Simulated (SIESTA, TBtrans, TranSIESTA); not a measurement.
**Green-function transport: Pd(111) with the stacking steps - - -**

A study of how the conductance of Pd(111) with the stacking steps - - - changes with the level of theory. The current runs along the third cell vector; the first and last atoms are layers of the leads.

Method: PBE, numerical atomic orbitals (DZP), PseudoDojo norm-conserving files converted to PSML; other levels are named step by step, in the first sound run; inputs show where later runs differ, in SIESTA 5.4.2, TranSIESTA 5.4.2 and TBtrans 5.4.2.

In doubt: a PseudoDojo file used here is known to give poor structures and forces, which bears on pressures, cells, forces and phonons.

## Step 1: The starting structure

The cell holds 15 atoms: 15 Pd. Cell: a = 2.786 Å, b = 2.786 Å, c = 34.121 Å, α = 90.0°, β = 90.0°, γ = 60.0°. Regions: left electrode layer, 3 atoms (3 Pd); scattering region, 9 atoms (9 Pd); right electrode layer, 3 atoms (3 Pd). The structure's axis is c.

Coordinates:

```xyz
15
Lattice="2.7860 0.0000 0.0000 1.3930 2.4127 0.0000 0.0000 0.0000 34.1214" Properties=species:S:1:pos:R:3 pbc="T T T"
Pd    0.0000    0.0000    1.1374
Pd    1.3930    0.8042    3.4121
Pd    2.7860    1.6085    5.6869
Pd    0.0000    0.0000    7.9617
Pd    1.3930    0.8042   10.2364
Pd    2.7860    1.6085   12.5112
Pd    1.3930    0.8042   14.7859
Pd    0.0000    0.0000   17.0607
Pd    2.7860    1.6085   19.3355
Pd    0.0000    0.0000   21.6102
Pd    1.3930    0.8042   23.8850
Pd    2.7860    1.6085   26.1597
Pd    0.0000    0.0000   28.4345
Pd    1.3930    0.8042   30.7093
Pd    2.7860    1.6085   32.9840
```

## Step 2: One principal layer of the lead

The half-infinite leads enter through self-energies, which come from the Hamiltonian of one bulk principal layer. This run also gives the lead's Fermi level, to which the junction is matched.

The input, ELEC.fdf:

```
SystemLabel ELEC
NumberOfAtoms 3
NumberOfSpecies 1
%block ChemicalSpeciesLabel
  1 46 Pd
%endblock ChemicalSpeciesLabel
LatticeConstant 1.0 Ang
%block LatticeVectors
  2.786001 0.000000 0.000000
  1.393000 2.412747 0.000000
  0.000000 0.000000 6.824280
%endblock LatticeVectors
AtomicCoordinatesFormat Ang
%block AtomicCoordinatesAndAtomicSpecies
  0.000000 0.000000 1.137380 1
  1.393000 0.804249 3.412140 1
  2.786001 1.608498 5.686900 1
%endblock AtomicCoordinatesAndAtomicSpecies
XC.Functional GGA
XC.Authors PBE
PAO.BasisSize DZP
PAO.EnergyShift 0.01 Ry
PAO.SplitNorm 0.15
Mesh.Cutoff 300 Ry
ElectronicTemperature 300 K
Spin non-polarized
MaxSCFIterations 200
SCF.MustConverge true
SCF.DM.Tolerance 0.0001
SCF.H.Tolerance 0.001 eV
SCF.Mixer.Method Pulay
SCF.Mixer.Weight 0.05
SCF.Mixer.History 10
WriteMullikenPop 1
%block kgrid.MonkhorstPack
  10 0 0 0.0
  0 10 0 0.0
  0 0 14 0.0
%endblock kgrid.MonkhorstPack
Diag.ParallelOverK true
TS.HS.Save true
TS.DE.Save true
```

Command:

```sh
$ OMP_NUM_THREADS=1 mpirun -n 8 siesta ELEC.fdf > dzp.lead.out
```

Log:

```text
[set-up: chosen lines alone; mixer, timer, moment and ruler lines and repeats of a warning are left out throughout]
                           *  WELCOME TO SIESTA  *
reinit: Reading from file ELEC.fdf
reinit: System Label: ELEC
Semicore shell(s) with  8 electrons included in the valence for Pd
%block PAO.Basis                 # Define Basis set
# WARNING: This information might be incomplete!
Pd                    5                    # Species label, number of l-shells
 n=4   0   1                         # n, l, Nzeta
   2.568
   1.000
 n=5   0   2                         # n, l, Nzeta
   7.504      5.540
   1.000      1.000
 n=4   1   1                         # n, l, Nzeta
   2.914
   1.000
 n=5   1   1                         # n, l, Nzeta
   7.504
   1.000
 n=4   2   2                         # n, l, Nzeta
   4.908      3.224
   1.000      1.000
%endblock PAO.Basis
siesta: System type = bulk
initatomlists: Number of atoms, orbitals, and projectors:      3    57    54
redata: Spin configuration                          = none
redata: Mesh Cutoff                                 =   300.0000 Ry
redata: Max. number of SCF Iter                     =      200
Total number of electrons:    54.000000
siesta: k-grid: Number of k-points = 760
Attempting to read DM from file... Failed...
InitMesh: MESH = 30 x 30 x 72 = 64800
InitMesh: Mesh cutoff (required, used) =   300.000   307.647 Ry
[...]
iscf     Eharris(eV)        E_KS(eV)     FreeEng(eV)     dDmax    Ef(eV) dHmax(eV)
   scf:    1   -11043.822551   -11057.006564   -11057.020491  0.466799 -4.830338  2.651749
   scf:    2   -11057.279041   -11057.145696   -11057.159719  0.017934 -4.917323  2.316602
   scf:    3   -11057.750718   -11057.587485   -11057.602744  0.120568 -5.520230  0.020964
   scf:    4   -11057.587573   -11057.587562   -11057.602914  0.002097 -5.517537  0.024881
   scf:    5   -11057.587169   -11057.587368   -11057.602999  0.001502 -5.534714  0.002338
   scf:    6   -11057.587329   -11057.587354   -11057.602987  0.000699 -5.532113  0.014053
   scf:    7   -11057.587351   -11057.587355   -11057.603001  0.000566 -5.535559  0.002751
   scf:    8   -11057.587356   -11057.587356   -11057.602999  0.000130 -5.534805  0.005390
   scf:    9   -11057.587353   -11057.587355   -11057.603001  0.000260 -5.536613  0.000111
mix: Pulay -- inversion failed, > SVD [rank/size] 4 / 8
   scf:   10   -11057.587355   -11057.587355   -11057.603001  0.000006 -5.536642  0.000002
SCF Convergence by DM+H criterion
max |DM_out - DM_in|         :     0.0000058419
max |H_out - H_in|      (eV) :     0.0000022535
SCF cycle converged after 10 iterations
[...]
siesta: E_KS(eV) =           -11057.5874
[...]
Max    0.000001    constrained
[...]
siesta: Final energy (eV):
siesta:  Band Struct. =   -1772.192096
siesta:       Kinetic =    3703.167175
siesta:       Hartree =    2155.669527
siesta:         Edftu =       0.000000
siesta:       Eso     =       0.000000
siesta:    Ext. field =       0.000000
siesta:         Exch. =   -1627.857850
siesta:         Corr. =     -97.881818
siesta:     Bulk bias =       0.000000
siesta:   Exch.-corr. =   -1725.739668
siesta:  Ion-electron =   -8359.874570
siesta:       Ion-ion =   -6830.809819
siesta:       Ekinion =       0.000000
siesta: D3 dispersion =       0.000000
siesta:         Total =  -11057.587355
siesta:         Fermi =      -5.536642
[...]
WARNING: BASIS_ENTHALPY and BASIS_HARRIS_ENTHALPY files are deprecated. They will be removed in future releases.
[...]
Mulliken Atomic Populations:
Atom #   charge [q] valence [e]  Species
     1    -0.000000   18.000000  Pd
     2     0.000000   18.000000  Pd
     3     0.000000   18.000000  Pd
--------------------
 Total    -0.000000
[...]
Job completed
Job completed
```

It took 13 s on 8 MPI ranks of Arm Neoverse N1, shared host; peak memory 1.3 GiB.

Numbers from this step:

* free energy: -11057.6030 eV
* Fermi energy: -5.537 eV
* orbitals: 57
* largest coupling past the next principal layer: 0 eV

SIESTA lists orbital radii in bohr. The longest on the lead's atoms, 7.50 bohr, is 3.97 Å, so two such orbitals overlap up to 7.94 Å; the nearest atoms of layers two apart are 9.24 Å apart. The projectors of the pseudopotentials let the Hamiltonian reach a little farther than the overlap.

A principal layer may touch only the next one. The stored Hamiltonian has no element past the next layer.

## Step 3: Self-consistent junction, 0 V, case PBE, DZP

This step: PBE, numerical atomic orbitals (DZP), PseudoDojo norm-conserving files converted to PSML; open system by non-equilibrium Green functions (TranSIESTA 5.4.2).

Now the junction itself. A periodic cycle gives a start, then the density is found from Green functions with open boundaries, summed on a complex contour that starts below the deepest valence shell.

The input, DEV.fdf:

```
SystemLabel DEV
NumberOfAtoms 15
NumberOfSpecies 1
%block ChemicalSpeciesLabel
  1 46 Pd
%endblock ChemicalSpeciesLabel
LatticeConstant 1.0 Ang
%block LatticeVectors
  2.786001 0.000000 0.000000
  1.393000 2.412747 0.000000
  0.000000 0.000000 34.121401
%endblock LatticeVectors
AtomicCoordinatesFormat Ang
%block AtomicCoordinatesAndAtomicSpecies
  0.000000 0.000000 1.137380 1
  1.393000 0.804249 3.412140 1
  2.786001 1.608498 5.686900 1
  0.000000 0.000000 7.961660 1
  1.393000 0.804249 10.236420 1
  2.786001 1.608498 12.511180 1
  1.393000 0.804249 14.785940 1
  0.000000 0.000000 17.060700 1
  2.786001 1.608498 19.335461 1
  0.000000 0.000000 21.610221 1
  1.393000 0.804249 23.884981 1
  2.786001 1.608498 26.159741 1
  0.000000 0.000000 28.434501 1
  1.393000 0.804249 30.709261 1
  2.786001 1.608498 32.984021 1
%endblock AtomicCoordinatesAndAtomicSpecies
XC.Functional GGA
XC.Authors PBE
PAO.BasisSize DZP
PAO.EnergyShift 0.01 Ry
PAO.SplitNorm 0.15
Mesh.Cutoff 300 Ry
ElectronicTemperature 300 K
Spin non-polarized
MaxSCFIterations 200
SCF.MustConverge true
SCF.DM.Tolerance 0.002
SCF.H.Tolerance 0.03 eV
TS.SCF.DM.Tolerance 0.0001
TS.SCF.H.Tolerance 2.205e-04 Ry
SCF.Mixer.Method Pulay
SCF.Mixer.Weight 0.05
SCF.Mixer.History 10
WriteMullikenPop 1
%block kgrid.MonkhorstPack
  10 0 0 0.0
  0 10 0 0.0
  0 0 2 0.0
%endblock kgrid.MonkhorstPack
%block TS.Elecs
  Left
  Right
%endblock TS.Elecs
%block TS.Elec.Left
  HS ELEC.TSHS
  DM-init bulk
  chemical-potential Left
  semi-inf-direction -A3
  electrode-position 1
  bulk true
  Eta 0.0001 eV
  Out-of-core true
  tbt.Out-of-core false
%endblock TS.Elec.Left
%block TS.Elec.Right
  HS ELEC.TSHS
  DM-init bulk
  chemical-potential Right
  semi-inf-direction +A3
  electrode-position end -1
  bulk true
  Eta 0.0001 eV
  Out-of-core true
  tbt.Out-of-core false
%endblock TS.Elec.Right
%block TS.ChemPots
  Left
  Right
%endblock TS.ChemPots
%block TS.ChemPot.Left
  mu V/2
  contour.eq
    begin
      C-Left
      T-Left
    end
%endblock TS.ChemPot.Left
%block TS.Contour.C-Left
  part circle
  from -110.0 eV + V/2 to -10 kT + V/2
  points 40
  method g-legendre
%endblock TS.Contour.C-Left
%block TS.Contour.T-Left
  part tail
  from prev to inf
  points 10
  method g-fermi
%endblock TS.Contour.T-Left
%block TS.ChemPot.Right
  mu -V/2
  contour.eq
    begin
      C-Right
      T-Right
    end
%endblock TS.ChemPot.Right
%block TS.Contour.C-Right
  part circle
  from -110.0 eV - V/2 to -10 kT - V/2
  points 40
  method g-legendre
%endblock TS.Contour.C-Right
%block TS.Contour.T-Right
  part tail
  from prev to inf
  points 10
  method g-fermi
%endblock TS.Contour.T-Right
TS.Elecs.Neglect.Principal true
TS.Contours.Eq.Pole 2.5 eV
%block TS.Contours.nEq
  neq
%endblock TS.Contours.nEq
%block TS.Contour.nEq.neq
  part line
  from -|V|/2 - 5 kT to |V|/2 + 5 kT
  delta 0.02 eV
  method mid-rule
%endblock TS.Contour.nEq.neq
Diag.ParallelOverK true
SaveElectrostaticPotential true
DM.UseSaveDM true
SolutionMethod transiesta
TS.Voltage 0 eV
TS.SCF.dQ.Converge false
TS.Contours.nEq.Eta 0.005 eV
```

Command:

```sh
$ OMP_NUM_THREADS=1 mpirun -n 8 siesta DEV.fdf > dzp.scf0.out
```

Log:

```text
[set-up: chosen lines alone; mixer, timer, moment and ruler lines and repeats of a warning are left out throughout]
                           *  WELCOME TO SIESTA  *
reinit: Reading from file DEV.fdf
reinit: System Label: DEV
Semicore shell(s) with  8 electrons included in the valence for Pd
# WARNING: This information might be incomplete!
siesta: System type = bulk
initatomlists: Number of atoms, orbitals, and projectors:     15   285   270
redata: Spin configuration                          = none
redata: Mesh Cutoff                                 =   300.0000 Ry
redata: Max. number of SCF Iter                     =      200
Total number of electrons:   270.000000
siesta: k-grid: Number of k-points = 116
Electrode: Left has very few k-points in the semi-infinite direction, at least 20 is recommended.
ts: Voltage                                         =    0.0000 Volts
ts: Electronic temperature                          =  300.000000 K
ts: Solution method                                 =    BTD
ts:           >> Electrodes <<
ts: >> Left
ts:   Semi-infinite direction for electrode         = negative wrt. E3
ts:   Chemical shift                                =    0.000000 eV
ts:   Electronic temperature                        =  300.000000 K
ts:   Bulk H, S in electrode region                 =    T
ts: >> Right
ts:   Semi-infinite direction for electrode         = positive wrt. E3
ts:   Chemical shift                                =    0.000000 eV
ts:   Electronic temperature                        =  300.000000 K
ts:   Bulk H, S in electrode region                 =    T
ts:            >> Residual contour <<
ts:    Number of poles                              =   16
ts:          >> Equilibrium contour <<
 Left principal cell is perfect!
 Right principal cell is perfect!
Attempting to read DM, EDM from TSDE file... Failed...
Attempting to read DM from file... Failed...
transiesta: Initialization run using siesta
InitMesh: MESH = 30 x 30 x 360 = 324000
InitMesh: Mesh cutoff (required, used) =   300.000   307.647 Ry
[...]
iscf     Eharris(eV)        E_KS(eV)     FreeEng(eV)     dDmax    Ef(eV) dHmax(eV)
   scf:    1   -55218.265638   -55284.718503   -55284.795904  0.466806 -4.833926  7.974606
   scf:    2   -54440.376928   -55008.912087   -55008.977646  0.139412 -4.707671316.705731
   scf:    3   -55376.608151   -55262.014307   -55262.094045  0.084943 -4.898287 94.749029
   scf:    4   -55267.726603   -55265.526095   -55265.605208  0.022619 -4.824475 85.565016
   scf:    5   -55104.212943   -55245.170220   -55245.243610  0.186173 -5.741896115.570662
   scf:    6   -55268.708270   -55257.474498   -55257.549135  0.010925 -5.716178 96.668971
   scf:    7   -55286.197365   -55273.964467   -55274.040913  0.022283 -5.764291 67.984028
   scf:    8   -55291.338655   -55284.791853   -55284.870379  0.021489 -5.798948 30.061986
   scf:    9   -55288.155217   -55287.853301   -55287.933482  0.012786 -5.776960  1.771655
   scf:   10   -55287.851766   -55287.866320   -55287.946635  0.002149 -5.780778  0.913751
   scf:   11   -55287.844653   -55287.863250   -55287.943517  0.001491 -5.787926  1.365882
   scf:   12   -55287.864146   -55287.863760   -55287.944079  0.000325 -5.788583  1.284851
   scf:   13   -55287.860784   -55287.867735   -55287.948235  0.001224 -5.788803  0.646422
   scf:   14   -55287.868028   -55287.867907   -55287.948654  0.000632 -5.795893  0.582488
   scf:   15   -55287.867885   -55287.868073   -55287.949691  0.002089 -5.822601  0.264477
   scf:   16   -55287.868066   -55287.868116   -55287.949899  0.000735 -5.825672  0.108239
   scf:   17   -55287.868126   -55287.868123   -55287.949905  0.000193 -5.825298  0.109894
   scf:   18   -55287.868096   -55287.868112   -55287.949920  0.000093 -5.826332  0.073998
   scf:   19   -55287.868420   -55287.868271   -55287.949935  0.000383 -5.823075  0.062067
   scf:   20   -55287.868081   -55287.868183   -55287.949944  0.000164 -5.827127  0.010032
SCF Convergence by DM+H criterion
max |DM_out - DM_in|         :     0.0001639951
max |H_out - H_in|      (eV) :     0.0100324425
SCF cycle converged after 20 iterations
[...]
*  WELCOME TO TRANSIESTA  *
[...]
transiesta: Initializing bulk DM in electrodes.
[...]
transiesta: Charge distribution, target =    270.00000
Total charge                  [Q]  :    270.00024
Device                        [D]  :    161.57709
Left                          [E1] :    53.57590
Left                 / device [C1] :     0.42374
Right                         [E2] :    53.57590
Right                / device [C2] :     0.42350
Other                         [O]  :      0.42410
Excess charge                [dQ]  :  2.36536E-04
ts-q:         D        E1        C1        E2        C2         dQ
ts-q:   161.409    53.576     0.426    53.576     0.415 -0.174E+00
[...]
iscf     Eharris(eV)        E_KS(eV)     FreeEng(eV)     dDmax    Ef(eV) dHmax(eV)
ts-scf:    1   -62891.544960   -62894.035895   -62894.035895  0.004929 -5.827127  7.734435
ts-q:   165.233    53.576     0.554    53.576     0.587  0.395E+01
[... further lines left out ...]
ts-q:   161.621    53.576     0.426    53.576     0.427  0.500E-01
ts-scf:    9   -62896.294637   -62895.809009   -62895.809009  0.002347 -5.827127  2.475981
ts-q:   161.624    53.576     0.426    53.576     0.428  0.541E-01
ts-scf:   10   -62896.063413   -62895.938262   -62895.938262  0.001218 -5.827127  2.546928
ts-q:   161.578    53.576     0.424    53.576     0.425  0.324E-02
ts-scf:   11   -62895.203151   -62895.584693   -62895.584693  0.001924 -5.827127  0.126416
ts-q:   161.567    53.576     0.424    53.576     0.424 -0.892E-02
ts-scf:   12   -62895.454969   -62895.523551   -62895.523551  0.000516 -5.827127  0.477902
ts-q:   161.577    53.576     0.424    53.576     0.425  0.151E-02
ts-scf:   13   -62895.719203   -62895.620257   -62895.620257  0.000391 -5.827127  0.023357
ts-q:   161.576    53.576     0.424    53.576     0.425  0.934E-03
ts-scf:   14   -62895.627819   -62895.624123   -62895.624123  0.000125 -5.827127  0.006722
ts-q:   161.576    53.576     0.424    53.576     0.425  0.778E-03
ts-scf:   15   -62895.630719   -62895.627445   -62895.627445  0.000170 -5.827127  0.005960
ts-q:   161.575    53.576     0.424    53.576     0.425  0.584E-03
ts-scf:   16   -62895.630398   -62895.628950   -62895.628950  0.000094 -5.827127  0.007146
ts-q:   161.576    53.576     0.424    53.576     0.425  0.734E-03
ts-scf:   17   -62895.611173   -62895.620040   -62895.620040  0.000112 -5.827127  0.004189
ts-q:   161.575    53.576     0.424    53.576     0.425  0.558E-03
ts-scf:   18   -62895.587371   -62895.603731   -62895.603731  0.000207 -5.827127  0.006417
ts-q:   161.575    53.576     0.424    53.576     0.425  0.454E-03
ts-scf:   19   -62895.608008   -62895.605885   -62895.605885  0.000051 -5.827127  0.003855
ts-q:   161.575    53.576     0.424    53.576     0.425  0.561E-03
ts-scf:   20   -62895.610807   -62895.608330   -62895.608330  0.000041 -5.827127  0.002584
SCF Convergence by DM+H criterion
max |DM_out - DM_in|         :     0.0000414118
max |H_out - H_in|      (eV) :     0.0025838610
     Q(TS) - Q(dev)          :     0.0005605045
SCF cycle converged after 20 iterations
[...]
siesta: E_KS(eV) =           -55287.8718
[...]
Max    0.071454    constrained
[...]
Max    0.071454    constrained
[...]
transiesta: Charge distribution, target =    270.00000
Total charge                  [Q]  :    270.00056
Device                        [D]  :    161.57544
Left                          [E1] :    53.57590
Left                 / device [C1] :     0.42448
Right                         [E2] :    53.57590
Right                / device [C2] :     0.42474
Other                         [O]  :      0.42410
Excess charge                [dQ]  :  5.60505E-04
[...]
siesta: Final energy (eV):
siesta:  Band Struct. =   -8939.742854
siesta:       Kinetic =   18516.855372
siesta:       Hartree =   10699.766608
siesta:         Edftu =       0.000000
siesta:       Eso     =       0.000000
siesta:    Ext. field =       0.000000
siesta:         Exch. =   -8139.413188
siesta:         Corr. =    -489.412043
siesta:     Bulk bias =       0.000000
siesta:   Exch.-corr. =   -8628.825231
siesta:  Ion-electron =  -41721.834091
siesta:       Ion-ion =  -34153.834449
siesta:       Ekinion =       0.000000
siesta: D3 dispersion =       0.000000
siesta:         Total =  -55287.871792
ts:         E-dN  =       0.000000
ts:     Band Stru =   -5373.397507
ts:       Kinetic =   11114.077037
ts:      Ion-elec =  -41926.792296
ts:         Total =  -62895.608330
siesta:         Fermi =      -5.827127
siesta: Atomic forces (eV/Ang):
siesta:      1    0.000000   -0.000000   -0.000303
siesta:      2    0.000002   -0.000000   -0.015677
siesta:      3   -0.000012   -0.000006    0.008835
siesta:      4   -0.000005   -0.000003   -0.010700
siesta:      5    0.000002    0.000000   -0.068082
siesta:      6    0.000011    0.000007   -0.005748
siesta:      7    0.000009    0.000004    0.071454
siesta:      8   -0.000008   -0.000005   -0.071405
siesta:      9   -0.000013   -0.000006    0.005666
siesta:     10   -0.000001   -0.000000    0.067698
siesta:     11    0.000010    0.000005   -0.001755
siesta:     12   -0.000010   -0.000005    0.025720
siesta:     13    0.000015    0.000009   -0.017894
siesta:     14    0.000001   -0.000000    0.011961
siesta:     15   -0.000001    0.000000    0.000230
siesta: ----------------------------------------
siesta:    Tot   -0.000000   -0.000000    0.000000
[...]
WARNING: BASIS_ENTHALPY and BASIS_HARRIS_ENTHALPY files are deprecated. They will be removed in future releases.
[...]
Mulliken Atomic Populations:
Atom #   charge [q] valence [e]  Species
     1     0.000000   18.000000  Pd
     2    -0.000007   18.000007  Pd
     3    -0.000182   18.000182  Pd
     4    -0.000267   18.000267  Pd
     5    -0.000742   18.000742  Pd
     6     0.002675   17.997325  Pd
     7    -0.001737   18.001737  Pd
     8    -0.001739   18.001739  Pd
     9     0.002676   17.997324  Pd
    10    -0.000718   18.000718  Pd
    11    -0.000940   18.000940  Pd
    12     0.000741   17.999259  Pd
    13    -0.000279   18.000279  Pd
    14    -0.000042   18.000042  Pd
    15     0.000000   18.000000  Pd
--------------------
 Total    -0.000561
[...]
Job completed
Job completed
```

Wall time 3.9 min (8 MPI ranks); peak memory 1.7 GiB.

This step gave:

* orbitals: 285
* excess charge of the open region: 5.61e-4 e

The open region is not held to a fixed charge; it ends 5.6e-4 electron over neutrality, which is small.

(Continued in part 2 of 3.)

[Logs are printed without paths, hosts, clocks, repeated set-up lines and the standing remarks that a program may print on its own settings, such as how far it seeks lower states.]

[Hosts, paths, dates, database ids (printed as entryN), source tags and the programs' standing remarks are cut or masked in the printed files.]

[The hand estimate by Mott's formula is printed only where it lies within 25 % of the full integral.]
